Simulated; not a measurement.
# Structural relaxation of antifluorite-type Li2O, size series (324 atoms), part 2 of 2

Aim: bring antifluorite-type Li2O, size series (324 atoms) to a nearby minimum of the energy and see what moves.

Kohn-Sham DFT, LDA, PAW (set soft_2), plane waves.

The cell: 108 O and 216 Li. The Brillouin zone is sampled at Γ only, in a cell whose shortest periodic width is 14 Å.

So far. Step 3 (Relaxation): The relaxation changed the energy by -8.42 meV/atom, and atoms moved by 0.05 Å r.m.s., 0.13 Å at most.

## (5) Single point at the relaxed geometry

The electronic structure is read at the final geometry, in a run of its own.

The input, input.yaml:

```yaml
crystal:
  lattice:
    - [13.83, 0.0, 0.0]
    - [0.0, 13.83, 0.0]
    - [0.0, 0.0, 13.83]
  atoms:
    - { symbol: O, position: [4.0e-05, 0.99977, 0.99999] }
    - { symbol: Li, position: [0.08342, 0.08312, 0.0833] }
    - { symbol: Li, position: [0.25017, 0.24967, 0.24981] }
    - { symbol: O, position: [3.0e-05, 0.16643, 0.16655] }
    - { symbol: Li, position: [0.08347, 0.24975, 0.24998] }
    - { symbol: Li, position: [0.25007, 0.08309, 0.08338] }
    - { symbol: O, position: [0.16669, 0.99976, 0.16661] }
    - { symbol: Li, position: [0.24978, 0.08292, 0.25008] }
    - { symbol: Li, position: [0.08323, 0.24976, 0.08326] }
    - { symbol: O, position: [0.16669, 0.16645, 0.99993] }
    - { symbol: Li, position: [0.24991, 0.24979, 0.08314] }
    - { symbol: Li, position: [0.0832, 0.08309, 0.24991] }
    - { symbol: O, position: [0.0, 0.99972, 0.33327] }
    - { symbol: Li, position: [0.08341, 0.08304, 0.41659] }
    - { symbol: Li, position: [0.25005, 0.24945, 0.58315] }
    - { symbol: O, position: [0.99993, 0.16635, 0.49989] }
    - { symbol: Li, position: [0.08335, 0.24984, 0.58338] }
    - { symbol: Li, position: [0.25015, 0.08332, 0.41672] }
    - { symbol: O, position: [0.16663, 0.99976, 0.49997] }
    - { symbol: Li, position: [0.24994, 0.08279, 0.58336] }
    - { symbol: Li, position: [0.0831, 0.24971, 0.41665] }
    - { symbol: O, position: [0.16666, 0.1664, 0.33327] }
    - { symbol: Li, position: [0.24972, 0.24991, 0.41649] }
    - { symbol: Li, position: [0.08332, 0.08321, 0.58326] }
    - { symbol: O, position: [0.99994, 0.99974, 0.66662] }
    - { symbol: Li, position: [0.08323, 0.08295, 0.74994] }
    - { symbol: Li, position: [0.25005, 0.24978, 0.91644] }
    - { symbol: O, position: [0.99995, 0.16642, 0.83322] }
    - { symbol: Li, position: [0.08337, 0.24982, 0.91667] }
    - { symbol: Li, position: [0.2499, 0.08327, 0.75003] }
    - { symbol: O, position: [0.16669, 0.99976, 0.83328] }
    - { symbol: Li, position: [0.24998, 0.08311, 0.91668] }
    [... 286 atom lines left out ...]
    - { symbol: O, position: [0.83336, 0.66642, 0.83329] }
    - { symbol: Li, position: [0.91663, 0.74969, 0.91676] }
    - { symbol: Li, position: [0.74996, 0.91657, 0.74992] }
    - { symbol: O, position: [0.8333, 0.83311, 0.66667] }
    - { symbol: Li, position: [0.91671, 0.9164, 0.75013] }
    - { symbol: Li, position: [0.74995, 0.7498, 0.9166] }
kpoints:
  mp_grid: { grid: [1, 1, 1] }
hamiltonian:
  xc: lda
scf:
  occupations: { method: gaussian, width: 0.025 }
output:
  forces: true
  stress: true
  populations: intrinsic
  dos:
    method: { smearing: { sigma: 0.08 } }
    de: 0.1
    projected: { site_lists: { Li: [Li], O: [O] } }
  eigenvalues: true
  write_density: true
  write_potential: true
  volumetric_format: npy
```

Run with:

```console
$ dft run input.yaml --threads 4 --pin off --max-ram 8192MiB --backend cpu --events-out ev --progress --plain --runs-dir out
```

What it wrote:

```text
[...]
Crystal: 324 atoms, lattice volume = 2645.249 Å³
Basis set: ecut = 420 eV, 51867 PW (Γ)
Bands: 972, of which v1, the nominal top of the filled ones, is band 648 counted from 1 (647 counted from 0)
Symmetry: 1 space group operations
[...]
k-points: 1
[...]
SCF iter   1: F=—  HF=-103886.109229 eV  |F-HF|=—  |Δ(HF+E_count)|=         —  Δρ=1.61e-2  dr2=5.98e0  ethr=1.77e-3  ⟨swp⟩=5.0  Hψ=3708  notcnv=0  defer=93
[...]
SCF iter   7: F=-103883.464693 eV  HF=-103883.464693 eV  |F-HF|=2.02e-8  |Δ(HF+E_count)|=   2.58e-8  Δρ=1.49e-6  dr2=4.32e-8  ethr=7.72e-12  ⟨swp⟩=25.0  Hψ=9678  notcnv=0
SCF 1 converged in 7 iterations: F = -103883.464693 eV  dr2 = 4.32e-8
[...]
SCF converged after 7 iterations
Free energy (F): -103883.464693 eV
[...]
Internal energy: -103883.464693 eV  (E = F + TS)
E sigma→0 (E₀):  -103883.464693 eV
Fermi energy:    5.005905 eV
[...]
--- Forces (eV/Å), atoms counted from 1 ---
  atom   1  O      0.00230239    -0.00227548    -0.00268935
  atom   2  Li    -0.00174717    -0.00024876    -0.00082961
  atom   3  Li    -0.00283791     0.00147025     0.00238344
  atom   4  O     -0.00123236     0.00041540     0.00011866
  atom   5  Li     0.00031601     0.00160770    -0.00180874
  atom   6  Li     0.00163425     0.00267071    -0.00144359
  atom   7  O     -0.00199328    -0.00229968     0.00258677
  atom   8  Li     0.00729353     0.00687665    -0.00342697
  atom   9  Li     0.00347511     0.00193188     0.00336226
  atom  10  O     -0.00248096    -0.00088893     0.00038125
  atom  11  Li     0.00163065     0.00073653     0.00293749
  atom  12  Li     0.00194110     0.00112150     0.00198680
  atom  13  O     -0.00154345    -0.00140465     0.00008371
  atom  14  Li    -0.00245250    -0.00015488     0.00039099
[...]
atom 323  Li    -0.00344849     0.00067340    -0.00492929
  atom 324  Li     0.00127384    -0.00085556    -0.00014566
  max |Σ_I F_I| component: 5.40e-5 eV/Å
--- Stress (GPa, compression-positive) ---
       -6.191126       0.000009      -0.000005
        0.000009      -6.191129      -0.000019
       -0.000005      -0.000019      -6.191133
  P = ⅓ Tr σ = -6.1911 GPa (-61.911 kbar)
--- Band table (eV) ---
[...]
--- intrinsic populations: 324 sites ---
  site symbol       q [e]
     0      O      7.4234
     1     Li      2.2883
     2     Li      2.2883
[...]
323     Li      2.2883
  spilling = -0.000000 (of n_electrons = 1296.000000)
```

Elapsed: 3.4 min, on 4 threads of Arm Neoverse V1, shared host; peak memory 4.7 GiB; 13 min of CPU time.

Numbers from this run:

- free energy: -103883.4647 eV
- free energy per atom: -320.6280 eV/atom
- SCF cycles: 7
- pressure: -6.191 GPa
- r.m.s. force component: 0.00223 eV/Å
- longest force: 0.01059 eV/Å
- Fermi energy: 5.006 eV
- gap (highest filled to lowest empty level): 4.823 eV

Intrinsic-atomic-orbital charges by element:

```
element  coordination  atoms  mean charge (e)  spread  least   most
     Li           all    216            0.712       0  0.712  0.712
      O           all    108            -1.42       0  -1.42  -1.42
```

States in the cell by windows of 1 eV, zero at the Fermi level; the larger projections on atomic orbitals stand beside the total:

```
from (eV)  to (eV)  total    O p  Li s
      -10       -6    0.0    0.0   0.0
       -6       -5   14.8   11.7   2.9
       -5       -4  158.3  130.8  20.5
       -4       -3  384.3  355.4  18.3
       -3       -2   90.6   88.2   0.3
       -2        2    0.0    0.0   0.0
        2        3    8.0    0.0   1.3
        3        4   47.2    3.8  12.7
        4        5   97.9   12.2  38.6
```

The curve was stored every 0.10 eV, coarse against its broadening of 0.08 eV, so these counts are rough.

Between -26 and -10 eV lie 216 more states.

The stored curve holds about 864 of the 1296 electrons; the rest, give or take the few that broadening carries across the Fermi level, lie in deeper levels below its range.

The levels nearest the highest filled one (over half full), pooled over k-points and spins:

```
level less the highest filled one (eV)  occupation
                                -0.178           2
                                -0.178           2
                                -0.177           2
                                     0           2
                                     0           2
                                     0           2
                                  4.82           0
                                  4.82           0
                                  4.82           0
                                  5.29           0
                                  5.59           0
                                  5.59           0
```

Valence density in the ac plane at fractional y = 0.083, with atoms of Li within 0.2 Å of it. It is the smooth field of the valence electrons, not physical close to the nuclei.

Ten steps, logarithmic in the rise over the least value, from '0' (0.0 e/Å³) to '9' (5.8 e/Å³), each cell a mean:
```
2224422223532222442222244222235322224422
0259832117971123895202598321179711238952
1247622225752222774212476222257522227742
3222223322222332222232222233222223322222
2225422223532222452222254222235322224522
0259932117971123995202599321179711239952
1237622225752222673212376222257522226732
3221123321112332112232211233211123321122
2223222222322222232222232222223222222322
0259932117971123995202599321179711239952
1247622225752222674212476222257522226742
3221123321112332112232211233211123321122
2224422223532222442222244222235322224422
0259832117971123895202598321179711238952
1247722225752222674212477222257522227742
3222223322222332222232222233222223322222
2225422223532222452222254222235322224522
0259932117971123995202599321179711239952
1237622225752222673212376222257522226732
3221123321112332112232211233211123321122
2223222222322222232222232222223222222322
0259932117971123995202599321179711239952
1247622225752222674212376222257522226742
3221123321112332112232211233211123321122
```
Columns run along a (13.8 Å), rows up along c (13.8 Å). Atoms in or near the plane, at fractional coordinates: Li at (0.08, 0.08), Li at (0.25, 0.08), Li at (0.25, 0.25), Li at (0.08, 0.25), Li at (0.08, 0.42), Li at (0.25, 0.42), Li at (0.25, 0.58), Li at (0.08, 0.58), Li at (0.08, 0.75), Li at (0.25, 0.75), Li at (0.25, 0.92), Li at (0.08, 0.92), Li at (0.42, 0.08), Li at (0.58, 0.08) and more.

Electrostatic potential energy in the ac plane at fractional y = 0.083, with atoms of Li within 0.2 Å of it. With pseudopotentials it is smooth inside the atoms' cores, unlike the true potential.

Ten even steps from '0' (-27 eV) to '9' (8 eV), each cell a mean:
```
9986689997679998668999866899976799986689
9840169972027996104898401699720279961048
9963479985358997436999634799853589974369
9999999999999999999999999999999999999999
9986689997679998668999866899976799986689
9840059972027995004898400599720279951048
9963479985358997436999634799853589974369
9998899999899999889999988999998999998899
9986789997679998768999867899976799987689
9830059972027995003898300599720279950038
9963479985358997436999634799853589974369
9998899999899999889999988999998999998899
9986689997679998668999866899976799986689
9840169972027996104898401699720279961048
9963479985358997436999634799853589974369
9999999999999999999999999999999999999999
9986689997679998668999866899976799986689
9840159972027995004898400599720279951048
9963479985358997436999634799853589974369
9998899999899999889999988999998999998899
9986789997679998768999867899976799987689
9830059972027995003898300599720279950038
9963479985358997436999634799853589974369
9998899999899999889999988999998999998899
```
Columns run along a (13.8 Å; values clipped at the 3rd and 97th percentile), rows up along c (13.8 Å). Atoms in or near the plane, at fractional coordinates: Li at (0.08, 0.08), Li at (0.25, 0.08), Li at (0.25, 0.25), Li at (0.08, 0.25), Li at (0.08, 0.42), Li at (0.25, 0.42), Li at (0.25, 0.58), Li at (0.08, 0.58), Li at (0.08, 0.75), Li at (0.25, 0.75), Li at (0.25, 0.92), Li at (0.08, 0.92), Li at (0.42, 0.08), Li at (0.58, 0.08) and more.

Mean intrinsic-atomic-orbital charges: Li +0.71, O -1.42 e.

Local excerpt of 13 atoms (numbers count through the whole input) about Li99, picked at random; x, y, z are measured from there.

```
 atom      x      y      z  distance (Å)  bonds  intrinsic-atomic-orbital charge (e)
 Li99   0.00   0.00   0.00          0.00      4                                 0.71
 O208   1.15  -1.15  -1.15          1.99      8                                -1.42
  O31  -1.15   1.15  -1.15          2.00      8                                -1.42
 O109   1.15   1.15   1.15          2.00      8                                -1.42
  O82  -1.15  -1.15   1.15          2.00      8                                -1.42
Li104   0.00  -2.30   0.00          2.30      4                                 0.71
Li209   2.30   0.00   0.00          2.30      4                                 0.71
 Li83   0.00   0.00   2.30          2.30      4                                 0.71
Li101  -2.30   0.00   0.00          2.30      4                                 0.71
 Li32   0.00   2.31   0.00          2.31      4                                 0.71
Li107   0.00   0.00  -2.31          2.31      4                                 0.71
Li213   2.30   0.00  -2.30          3.26      4                                 0.71
Li102   0.00  -2.30  -2.30          3.26      4                                 0.71
```

The column of bonds counts only the pairs Li-O within 2.38 Å; other neighbours, such as metal atoms beside each other in a compound, aren't counted, and periodic images can show an atom twice.

## (6) Results

```yaml
energy_change_in_the_relaxation: -8.416 meV/atom
r_m_s_displacement: 0.05 Å
largest_displacement: 0.129 Å
free_energy_per_atom: -320.6280 eV/atom
density: 2.026 g/cm³
pressure: -6.191 GPa
r_m_s_force_component: 0.00223 eV/Å
spacing_of_highest_filled_and_lowest_empty_level: 4.823 eV
wall_time_of_the_3_dft_runs: 12 min
```

Relaxation lowers the energy by 8.42 meV/atom and moves atoms by 0.05 Å r.m.s.; the r.m.s. force component goes from 0.22 to 0.0022 eV/Å, the pressure goes from -5.9 to -6.2 GPa, and the gap from 4.72 to 4.82 eV. By the final cutoffs no bond was broken or made. The r.m.s. move is of the size of the random displacements put into the start (0.052 Å r.m.s. in three dimensions). First to last step the energy falls by 2.727 eV; the largest move, 0.13 Å, is that of Li269. The Li-O bonds go from 1.997 Å (spread 0.041) to 1.996 Å (spread 0.001). With the cutoffs above, all Li atoms have 4 and all O atoms have 8 bonded neighbours. The highest filled and lowest empty levels differ by 4.82 eV at Γ alone; the mesh holds the band edges only if they fold onto it, so the gap at this level can be narrower or closed, while local or semilocal functionals tend to narrow gaps against experiment.

Caveats: The pressure of -6.2 GPa shows the cell to be stretched for this functional.

[Logs are printed without paths, hosts, clocks, repeated set-up lines and the standing remarks that a program may print on its own settings, such as how far it seeks lower states.]

[Hosts, paths, dates, database ids (printed as entryN), source tags and the programs' standing remarks are cut or masked in the printed files.]
